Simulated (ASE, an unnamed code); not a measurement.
**Random wurtzite alloy of AlN and GaN (72 atoms): a single point**

Wanted: forces, charges and levels of random wurtzite alloy of AlN and GaN (72 atoms).

Method: Kohn-Sham DFT, PBEsol, PAW (set soft_2), plane waves, in the unnamed code.

## 1. The structure

The cell holds 72 atoms: 27 Ga, 36 N and 9 Al. Cell: a = 9.509 Å, b = 9.509 Å, c = 10.268 Å, α = 90.0°, β = 90.0°, γ = 120.0°. It derives from AlN (wurtzite) and GaN, repeated 3×3×2. Wurtzite AlN, 3 x 3 x 2 conventional cells, 27 of 36 Al sites given to Ga at random (x = 0.750), lattice by Vegard's rule (a = 3.17 Å, c = 5.134 Å); not relaxed, displaced by a Gaussian of 0.02 Å.

Coordinates:

```cif
data_structure
_symmetry_space_group_name_H-M 'P 1'
_symmetry_Int_Tables_number 1
_cell_length_a 9.5094
_cell_length_b 9.5094
_cell_length_c 10.2684
_cell_angle_alpha 90.000
_cell_angle_beta 90.000
_cell_angle_gamma 120.000
_cell_volume 804.15
loop_
_atom_site_label
_atom_site_type_symbol
_atom_site_fract_x
_atom_site_fract_y
_atom_site_fract_z
_atom_site_occupancy
Ga1 Ga 0.00175 0.00210 0.00105 1
N2 N 0.11097 0.22508 0.06127 1
Al3 Al 0.11106 0.22216 0.24814 1
N4 N 0.99678 0.00157 0.30975 1
Ga5 Ga 0.00143 0.00160 0.49913 1
N6 N 0.10950 0.22444 0.56129 1
Al7 Al 0.11062 0.22395 0.74726 1
N8 N 0.00297 0.00469 0.80995 1
Ga9 Ga 0.99935 0.33636 0.00044 1
N10 N 0.10482 0.55230 0.06108 1
Ga11 Ga 0.10874 0.55464 0.24852 1
N12 N 0.99882 0.33456 0.31163 1
Ga13 Ga 0.00174 0.33774 0.49649 1
N14 N 0.11028 0.55478 0.56201 1
Al15 Al 0.10683 0.55214 0.74993 1
N16 N 0.99953 0.33496 0.81019 1
Ga17 Ga 0.99629 0.66498 0.99737 1
N18 N 0.11083 0.88759 0.05920 1
Al19 Al 0.10931 0.88932 0.25377 1
N20 N 0.99681 0.66460 0.31023 1
Ga21 Ga 0.99403 0.66393 0.50255 1
N22 N 0.11146 0.88868 0.56306 1
Ga23 Ga 0.11449 0.89010 0.74909 1
N24 N 0.00172 0.67031 0.80805 1
Al25 Al 0.33719 0.00105 0.00055 1
N26 N 0.44712 0.22272 0.06030 1
Al27 Al 0.44667 0.22703 0.24820 1
N28 N 0.33068 0.99883 0.31269 1
Ga29 Ga 0.33365 0.99807 0.50203 1
N30 N 0.44485 0.21937 0.55901 1
Ga31 Ga 0.44529 0.22201 0.74905 1
N32 N 0.33177 0.00002 0.81292 1
Ga33 Ga 0.33671 0.33259 0.99941 1
N34 N 0.44570 0.55825 0.06225 1
Al35 Al 0.44396 0.55234 0.24909 1
N36 N 0.33441 0.33681 0.31381 1
Ga37 Ga 0.33645 0.33559 0.50214 1
N38 N 0.44977 0.56214 0.56055 1
Ga39 Ga 0.45063 0.55955 0.75186 1
N40 N 0.33563 0.33569 0.80789 1
Ga41 Ga 0.32957 0.66641 0.99887 1
N42 N 0.44430 0.88882 0.06575 1
Ga43 Ga 0.44167 0.88617 0.25007 1
N44 N 0.33177 0.66652 0.31038 1
Al45 Al 0.33231 0.66557 0.50026 1
N46 N 0.44091 0.88823 0.56241 1
Ga47 Ga 0.44650 0.89162 0.74882 1
N48 N 0.33694 0.66968 0.81013 1
Ga49 Ga 0.67038 0.00341 0.00178 1
N50 N 0.78067 0.22515 0.05775 1
Ga51 Ga 0.77935 0.22243 0.24835 1
N52 N 0.66830 0.99816 0.31273 1
Ga53 Ga 0.66785 0.00378 0.50260 1
N54 N 0.77529 0.22581 0.56345 1
Ga55 Ga 0.78241 0.22057 0.75348 1
N56 N 0.66851 0.00349 0.81109 1
Ga57 Ga 0.66573 0.33304 0.99827 1
N58 N 0.77682 0.55571 0.06320 1
Al59 Al 0.77488 0.55350 0.24915 1
N60 N 0.66769 0.33260 0.30963 1
Ga61 Ga 0.66505 0.33264 0.49685 1
N62 N 0.77949 0.55817 0.56171 1
Ga63 Ga 0.77556 0.55488 0.74888 1
N64 N 0.66477 0.33157 0.81234 1
Ga65 Ga 0.66554 0.66649 0.00157 1
N66 N 0.78169 0.89610 0.06066 1
Ga67 Ga 0.77633 0.88647 0.24942 1
N68 N 0.66814 0.66565 0.31068 1
Ga69 Ga 0.66676 0.66094 0.50283 1
N70 N 0.78006 0.88809 0.55718 1
Ga71 Ga 0.77718 0.88965 0.74876 1
N72 N 0.66422 0.66569 0.81094 1
```

Before any run, some limits are plain. The host structure and its lattice constant were typed by rule, without a check against the phase diagram. The Brillouin zone is sampled at Γ only, in a cell whose shortest periodic width is 8 Å.

## 2. Plane-wave single point

The electrons are solved once, with the atoms held.

input.yaml reads:

```yaml
crystal:
  lattice:
    - [9.5094, 0.0, 0.0]
    - [-4.7547, 8.23538, 0.0]
    - [0.0, 0.0, 10.2684]
  atoms:
    - { symbol: Ga, position: [0.00175, 0.0021, 0.00105] }
    - { symbol: "N", position: [0.11097, 0.22508, 0.06127] }
    - { symbol: Al, position: [0.11106, 0.22216, 0.24814] }
    - { symbol: "N", position: [0.99678, 0.00157, 0.30975] }
    [... 62 atom lines left out ...]
    - { symbol: Ga, position: [0.77633, 0.88647, 0.24942] }
    - { symbol: "N", position: [0.66814, 0.66565, 0.31068] }
    - { symbol: Ga, position: [0.66676, 0.66094, 0.50283] }
    - { symbol: "N", position: [0.78006, 0.88809, 0.55718] }
    - { symbol: Ga, position: [0.77718, 0.88965, 0.74876] }
    - { symbol: "N", position: [0.66422, 0.66569, 0.81094] }
kpoints:
  mp_grid: { grid: [1, 1, 1] }
hamiltonian:
  xc: pbesol
scf:
  occupations: { method: fermi_dirac, width: 0.05 }
output:
  forces: true
  stress: true
  populations: true
  dos:
    method: { smearing: { sigma: 0.08 } }
    de: 0.1
    projected: { site_lists: { Al: [Al], Ga: [Ga], "N": ["N"] } }
  eigenvalues: true
  write_density: true
  write_potential: true
  volumetric_format: npy
```

Launch:

```sh
$ dft run input.yaml --threads 8 --pin off --max-ram 15872MiB --backend cpu --events-out ev --progress --plain --runs-dir out
```

Numbers of over 12 decimals in the logs are rounded to 6 here.

Log:

```text
Engine: dft, aarch64-unknown-linux-gnu
Pseudopotentials: kind: paw
Pseudopotential: Ga, paw, valence charge 13, recommended cutoff 420 eV (normal), Ga.paw
Pseudopotential: N, paw, valence charge 5, recommended cutoff 420 eV (normal), N.paw
Pseudopotential: Al, paw, valence charge 3, recommended cutoff 420 eV (normal), Al.paw
[... 3 lines on functional and potentials left out ...]
Crystal: 72 atoms, lattice volume = 804.155 Å³
Basis set: ecut = 420 eV, 15743 PW (Γ), exchange–correlation on 128×128×144 points (8 copies of the dense FFT grid, shifted against one another)
Bands: 351, of which v1, the nominal top of the filled ones, is band 279 counted from 1 (278 counted from 0)
Symmetry: 1 space group operations
Space group: P1 (ITA 1), of the structure as read, at distance tolerance 9.3e-5 Å
k-points: 1
[... 10 lines on functional and potentials left out ...]
Initial density: superposition of atomic densities (neutral atoms: chi_scale 0, normalization atom), corrected by the library's trained network
Initial wavefunctions: pseudopotential atomic-orbital guess
Functional: x = pbesol(κ = 0.804, μ = 0.123457), c = pbesol(β = 0.046)
SCF iter   1: F=—  HF=-119464.025650 eV  |F-HF|=—  |Δ(HF+E_count)|=         —  Δρ=8.30e-3  dr2=4.51e-1  ethr=1.77e-3  ⟨swp⟩=5.0  Hψ=1224  notcnv=0  defer=49
preconditioner: auto → Resta (q_TF=auto, 2.567 Å⁻¹)  ε∞=4.7  [insulator: Δε(μ)=2.266 eV  Ē_g=16.023 eV  σ=0.050 eV  W_gap=1.00  n_scr=224 (ndim 8)  ℏωp=30.9 eV  f_vac=0.000  D(μ)=0.00/eV (n_scr^D=0)  ε∞_Penn≈4.7]
SCF iter   2: F=—  HF=-119463.899872 eV  |F-HF|=—  |Δ(HF+E_count)|=   1.26e-1  Δρ=2.12e-3  dr2=2.65e-2  ethr=8.08e-5  ⟨swp⟩=3.0  Hψ=688  notcnv=0  defer=66
SCF iter   3: F=—  HF=-119463.896519 eV  |F-HF|=—  |Δ(HF+E_count)|=   3.35e-3  Δρ=8.45e-4  dr2=4.95e-3  ethr=4.74e-6  ⟨swp⟩=2.0  Hψ=378  notcnv=0  defer=66
SCF iter   4: F=—  HF=-119463.896236 eV  |F-HF|=—  |Δ(HF+E_count)|=   2.83e-4  Δρ=2.84e-4  dr2=5.26e-4  ethr=8.88e-7  ⟨swp⟩=2.0  Hψ=528  notcnv=0  defer=66
SCF iter   5: F=—  HF=-119463.896050 eV  |F-HF|=—  |Δ(HF+E_count)|=   1.85e-4  Δρ=8.99e-5  dr2=6.89e-5  ethr=9.43e-8  ⟨swp⟩=2.0  Hψ=564  notcnv=0  defer=66
SCF iter   6: F=—  HF=-119463.896162 eV  |F-HF|=—  |Δ(HF+E_count)|=   1.12e-4  Δρ=3.24e-5  dr2=9.58e-6  ethr=1.23e-8  ⟨swp⟩=2.0  Hψ=602  notcnv=0  defer=66
SCF iter   7: F=—  HF=-119463.896160 eV  |F-HF|=—  |Δ(HF+E_count)|=   2.55e-6  Δρ=9.22e-6  dr2=6.58e-7  ethr=1.72e-9  ⟨swp⟩=2.0  Hψ=563  notcnv=0  defer=66
SCF iter   8: F=-119463.896160 eV  HF=-119463.896160 eV  |F-HF|=1.65e-8  |Δ(HF+E_count)|=   1.08e-7  Δρ=2.79e-6  dr2=6.76e-8  ethr=1.79e-11  ⟨swp⟩=15.0  Hψ=2525  notcnv=0
SCF 1 converged in 8 iterations: F = -119463.896160 eV  dr2 = 6.76e-8
  greatest PAW one-centre occupation: 0.995 electrons in one spin orbital (limit 2), on the Ga atom at site 10 (counted from 0), in its partial waves of l = 2
SCF converged after 8 iterations
Free energy (F): -119463.896160 eV
Harris-Foulkes:  -119463.896160 eV  (|F-HF|=1.65e-8)
Internal energy: -119463.896160 eV  (E = F + TS)
E sigma→0 (E₀):  -119463.896160 eV
Fermi energy:    10.270055 eV
--- Per-component energies (eV) ---
  E_band       = -145.555283
  E_kinetic    = 8105.874179
  E_local      = -61590.677213  (includes V_loc(G=0)·N_el)
  E_nonlocal   = 13341.632659
  E_hartree    = 28302.380561
  E_xc         = -4352.013397
  E_vxc        = -4579.920700  (∫ρ·V_xc dr)
  E_paw        = -61260.613895  (= ΣΔE_a)
  E_vpaw       = -12027.230790  (= ΣTr[D̂ρ^β])
  E_aug_tail   = 0.000809  (compensation charges beyond the density's cutoff)
  E_ewald      = -42034.964073
  E_core_change = 24.484210  (= ΣΔE_core)
  E_smearing   = -0.000000  (= −TS)
  E_closure    = -0.000000  (closes the sum)
  Σ components = -119463.896160   (vs F -119463.896160, Δ=0.00e0)
--- Forces (eV/Å), atoms counted from 1 ---
  atom   1  Ga     0.26496842    -0.02458375    -0.43461861
  atom   2  N      0.44413586     0.14380981     0.70710231
  atom   3  Al    -0.16443117     0.18095148     0.50398448
  atom   4  N      1.26688241     0.42981666    -0.46416629
  atom   5  Ga     0.01194603    -0.00176830     0.03580186
  atom   6  N      0.40438694     0.09454300     0.49855577
  atom   7  Al     0.25075743     0.03209073     0.47736033
  atom   8  N     -0.17348896     0.34556696    -0.22592514
  atom   9  Ga     0.53140252    -0.42446700    -0.39377860
  atom  10  N      0.38326195     0.69671844    -0.20841220
  atom  11  Ga    -0.01020282     0.34459500     0.33625015
  atom  12  N      0.96008411    -0.54709378    -0.79063840
  atom  13  Ga    -0.35416616    -0.52611300     0.57677574
  atom  14  N      0.56923161     0.62748123     0.45994623
[...]
atom  71  Ga     0.48880876     0.11046485    -0.08117497
  atom  72  N      0.85509648     0.61943470     0.37166588
  max |Σ_I F_I| component: 5.02e-5 eV/Å
--- Stress (GPa, compression-positive) ---
        0.716769       0.238340       0.168627
        0.238341       0.608173      -0.253693
        0.168625      -0.253705      -0.538933
  P = ⅓ Tr σ = 0.2620 GPa (2.620 kbar)
--- Band table (eV) ---
  k-point 0: bands = ["-6.8192", "-6.3779", "-6.2008", "-6.1750", [... 335 levels ...], "17.5997", "17.7072", "17.7436", "17.7624", "17.8111", "17.9282", "17.9756", "18.0304", "18.0544", "18.1355", "18.3794", "18.4563"]
--- Löwdin populations: 72 sites ---
  site symbol       q [e]
     0     Ga     12.2521
     1      N      5.8027
     2     Al      1.9054
[...]
71      N      5.7290
  spilling = 0.002880 (of n_electrons = 558.000000)
```

Elapsed: 6.1 s, on 8 threads of Arm Neoverse V2, shared host; peak memory 1.2 GiB.

In the SCF lines HF is the Harris–Foulkes energy and dr2 the Hartree energy of the density residual, in eV; the loop may stop once dr2 is under the threshold and the program's other checks hold. Hψ counts applications of the Hamiltonian.

The run gave:

* free energy: -119463.8962 eV
* free energy per atom: -1659.2208 eV/atom
* SCF cycles: 8
* pressure: 0.262 GPa
* r.m.s. force component: 0.512 eV/Å
* longest force: 1.574 eV/Å
* Fermi energy: 10.27 eV
* gap (highest filled to lowest empty level): 2.318 eV
* spilling of the projection: 0.00288

Length of the force by element:

```csv
element,coordination,atoms,mean length of the force (eV/Å),spread,least,most
Al,all,9,0.664,0.214,0.301,0.992
Ga,all,27,0.637,0.367,0.0378,1.57
N,all,36,0.980,0.295,0.375,1.43
```

Löwdin charges by element (they lack the spilled electrons, 0.022 e an atom on average):

```csv
element,coordination,atoms,mean charge (e),spread,least,most
Al,all,9,1.09,0.0104,1.08,1.11
Ga,all,27,0.758,0.0061,0.745,0.767
N,all,36,-0.797,0.056,-0.929,-0.727
```

Charge against the make-up of the first shell:

```csv
Ga neighbours of N,atoms,mean charge (e)
1,1,-0.929
2,10,-0.863
3,13,-0.798
4,12,-0.731
```

Density of states as counts of states in windows of 1 eV (from the Fermi level), total and the larger projections:

```csv
from (eV),to (eV),total,N p,Ga p,Ga s,N s,Al p,Ga d
-14,-13,33.7,0.9,3.0,1.4,5.6,1.0,21.4
-13,-12,28.1,0.2,3.3,0.4,9.7,0.7,13.5
-12,-9,0.0,0.0,0.0,0.0,0.0,0.0,0.0
-9,-8,2.0,1.0,0.4,0.4,0.0,0.1,0.0
-8,-7,12.0,6.7,0.5,4.2,0.2,0.2,0.1
-7,-6,45.7,25.6,5.6,7.9,2.8,1.5,0.8
-6,-5,22.8,14.0,4.0,1.1,1.0,1.3,0.4
-5,-4,18.5,12.3,1.9,1.1,1.3,0.6,0.4
-4,-3,38.3,29.6,5.3,0.5,0.4,1.5,0.6
-3,-2,51.1,42.1,5.6,0.2,0.1,1.7,0.9
-2,-1,25.6,23.1,1.3,0.0,0.0,0.2,0.6
-1,1,0.0,0.0,0.0,0.0,0.0,0.0,0.0
1,2,2.0,0.0,0.0,0.8,1.0,0.0,0.0
2,3,0.0,0.0,0.0,0.0,0.0,0.0,0.0
3,4,37.8,3.8,12.2,4.8,8.3,4.9,0.1
4,5,19.7,2.0,5.1,3.8,3.8,2.0,0.0
```

The curve was stored every 0.10 eV, coarse against its broadening of 0.08 eV, so these counts are rough.

Between -17 and -14 eV lie 280 more states.

The levels nearest the highest filled one (over half full), pooled over k-points and spins:

```csv
level less the highest filled one (eV),occupation
-0.518,2
-0.460,2
-0.445,2
-0.0244,2
-0.0077,2
0,2
2.32,0
4.46,0
4.48,0
4.63,0
4.70,0
4.71,0
```

Electrostatic potential energy in the ac plane at fractional y = 0.000, with atoms of Ga and N and Al within 0.2 Å of it. With pseudopotentials it is smooth inside the atoms' cores, unlike the true potential.

Ten even steps from '_' (-39 eV) to '@' (12 eV), each cell a mean:
```
++++**@@@@@@%%**####****%%@@@@%%++++++++**@@@@@@%%++++
****%%@@@@@@@@%%****##%%@@@@@@@@##******%%@@@@@@@@##**
##%%@@@@@@@@@@@@####%%@@@@@@@@@@@@####%%@@@@@@@@@@@@%%
..==%%@@@@@@@@##..__==%%@@@@@@@@##::__==%%@@@@@@@@##::
__..%%@@%%%%@@++____::%%@@%%%%@@++____..##@@%%%%@@++__
--**%%%%####%%%%==--**%%%%####%%%%==--**%%%%####%%%%==
@@@@@@%%##%%%%@@@@@@@@@@%%####%%@@@@@@@@@@%%##%%@@@@@@
@@@@@@@@@@@@@@@@@@@@@@@@@@@@@@@@@@@@@@@@@@@@@@@@@@@@@@
@@@@@@@@@@@@@@@@@@@@@@@@@@@@@@@@@@@@@@@@@@@@@@@@@@@@@@
##%%@@@@@@@@@@%%####%%@@@@@@@@@@%%####%%@@@@@@@@@@@@%%
++++##@@@@@@%%**++++++##@@@@@@%%**++++++##@@@@@@%%**++
++++**%%@@@@##++++++++**%%@@@@##++++++++**%%@@@@##++++
++++**@@@@@@%%++++++++**@@@@@@%%++++++++**@@@@@@%%++++
++**%%@@@@@@@@%%******%%@@@@@@@@##****##%%@@@@@@@@##**
##%%@@@@@@@@@@@@####%%@@@@@@@@@@@@####%%@@@@@@@@@@@@##
..++@@@@@@@@@@##..__==@@@@@@@@@@##::__--%%@@@@@@@@**..
__::%%%%%%%%@@++____::%%@@%%@@@@**____..##@@%%@@@@++__
--**%%%%####%%%%==--**@@%%##%%@@%%++--**%%%%##%%%%##==
@@@@@@%%##%%@@@@@@@@@@@@%%%%%%@@@@@@@@@@@@%%%%%%@@@@@@
@@@@@@@@@@@@@@@@@@@@@@@@@@@@@@@@@@@@@@@@@@@@@@@@@@@@@@
@@@@@@@@@@@@@@@@@@@@@@@@@@@@@@@@@@@@@@@@@@@@@@@@@@@@@@
##%%@@@@@@@@@@@@%%##%%@@@@@@@@@@%%####%%@@@@@@@@@@%%##
++++##@@@@@@%%##******##@@@@@@%%**++++++##@@@@@@%%**++
++++**%%@@@@%%**##%%##**%%@@@@%%++++++++**%%@@@@##++++
```
Columns run along a (9.5 Å; values clipped at the 3rd and 97th percentile), rows up along c (10.3 Å). Atoms in or near the plane, at fractional coordinates: Ga at (0.00, 0.00), N at (0.00, 0.31), Ga at (0.00, 0.50), N at (0.00, 0.81), Al at (0.34, 0.00), N at (0.33, 0.31), Ga at (0.33, 0.50), N at (0.33, 0.81), Ga at (0.67, 0.00), N at (0.67, 0.31), Ga at (0.67, 0.50), N at (0.67, 0.81).

(Part 1 of 2 ends here.)

[Logs are printed without paths, hosts, clocks, repeated set-up lines and the standing remarks that a program may print on its own settings, such as how far it seeks lower states.]

[Hosts, paths, dates, database ids (printed as entryN), source tags and the programs' standing remarks are cut or masked in the printed files.]
